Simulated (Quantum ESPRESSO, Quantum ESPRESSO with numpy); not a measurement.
## KAgCl2 (invented, started as alpha-NaFeO2): Seebeck coefficient, 300 K against p-type doping, fitted and tested on a withheld row

System: KAgCl2 (invented, started as alpha-NaFeO2), 1 K, 1 Ag and 2 Cl in the cell, space group R-3m. Cell as run: a = 7.144, b = 7.144, c = 7.144 Å, angles 34.5, 34.5, 34.5°, 4 atoms. From the study “KAgCl2 (invented, started as alpha-NaFeO2): band edges, effective masses and transport”.

Method: DFT PBE, scalar-relativistic, plane waves, GBRV ultrasoft pseudopotentials (Quantum ESPRESSO 7.5). Settings shared by all rows: cutoff 40 Ry. Semilocal functionals usually give gaps that are too small, and light masses that are too light along with them. Spin–orbit coupling is left out, which can shift and split bands of the heavier elements. The structure was built on a prototype and is not known to exist; its stability against other structures was not tested.

Mean of the diagonal.

Results; the value marked ? is withheld:

```
p-type doping (cm⁻³)  Seebeck coefficient, 300 K (μV/K)
            1.000e17                              919.4
            1.000e18                              721.0
            3.000e18                              626.4
            1.000e19                                  ?
            3.000e19                              429.4
            1.000e20                              329.1
            3.000e20                              243.4
            1.000e21                              162.9
```

Q: What Seebeck coefficient, 300 K should the row at p-type doping = 1.000e19 cm⁻³ hold? Fit a suitable law to the other rows.

**Law.** For a non-degenerate semiconductor the Seebeck coefficient moves by (k/e) ln 10 = 198 μV/K for each decade of carriers, a straight line in log10 n. Only rows with |S| over 200 μV/K (a picked bound, near the onset of degeneracy) and past any maximum of |S| are used. In symbols, S = c0 + c1 log10 n, with Seebeck coefficient, 300 K in μV/K.

**Fit.** Least squares on 6 rows: the means are 18.9052 for log10 n and 544.783 for the value; the sums about the means are Sxx = 8.62863 and Sxy = -1684. So c1 = Sxy/Sxx = -195.164 and c0 = 544.783 − c1 × 18.9052 = 4234.4.

```
p-type doping (cm⁻³)  log10 n  computed     fit  computed − fit
            1.000e17       17     919.4  916.61            2.79
            1.000e18       18     721.0  721.45           -0.45
            3.000e18   18.477     626.4  628.35           -1.95
            3.000e19   19.477     429.4  433.19           -3.79
            1.000e20       20     329.1  331.12           -2.02
            3.000e20   20.477     243.4  238.03            5.37
```

The slope is -195 μV/K a decade, 98 % of the non-degenerate 198.

**Prediction.** At p-type doping = 1.000e19 cm⁻³, log10 n = 19, so the law predicts 526.28 μV/K. The computed value is 523.0 μV/K, 3.28 below the prediction (0.6 % of it). The row lies between fitted rows, so this is an interpolation. The miss is about equal to the rms residual of the fit, 3.14.

Wall times in the study that this comes from, which may hold more runs than are used here (Quantum ESPRESSO's pw.x, PBE, KAgCl2, 4 atoms, cutoff 40 Ry), all on 4 MPI ranks of Intel Xeon Platinum 8559C (Emerald Rapids), shared host:

| run | k-mesh | dense mesh | runs | wall time |
| --- | --- | --- | --- | --- |
| SCF | 6×6×6 | – | 2 | 25 to 39 s each |
| cell relaxation | 6×6×6 | – | 1 | 7.8 min |
| states at fixed density | 12×12×12 | 12×12×12 | 1 | 2.1 min |
| bands at fixed density | – | – | 2 | 41 s to 1.8 min each |

Each time is that of one step. Some steps read the files of earlier runs, which need not all be listed here.

[Launcher and loader lines and one remark on files are left out of these logs.]

[Logs are printed without paths, hosts, clocks, repeated set-up lines and the standing remarks that a program may print on its own settings, such as how far it seeks lower states.]

[Hosts, paths, dates, database ids (printed as entryN), source tags and the programs' standing remarks are cut or masked in the printed files.]
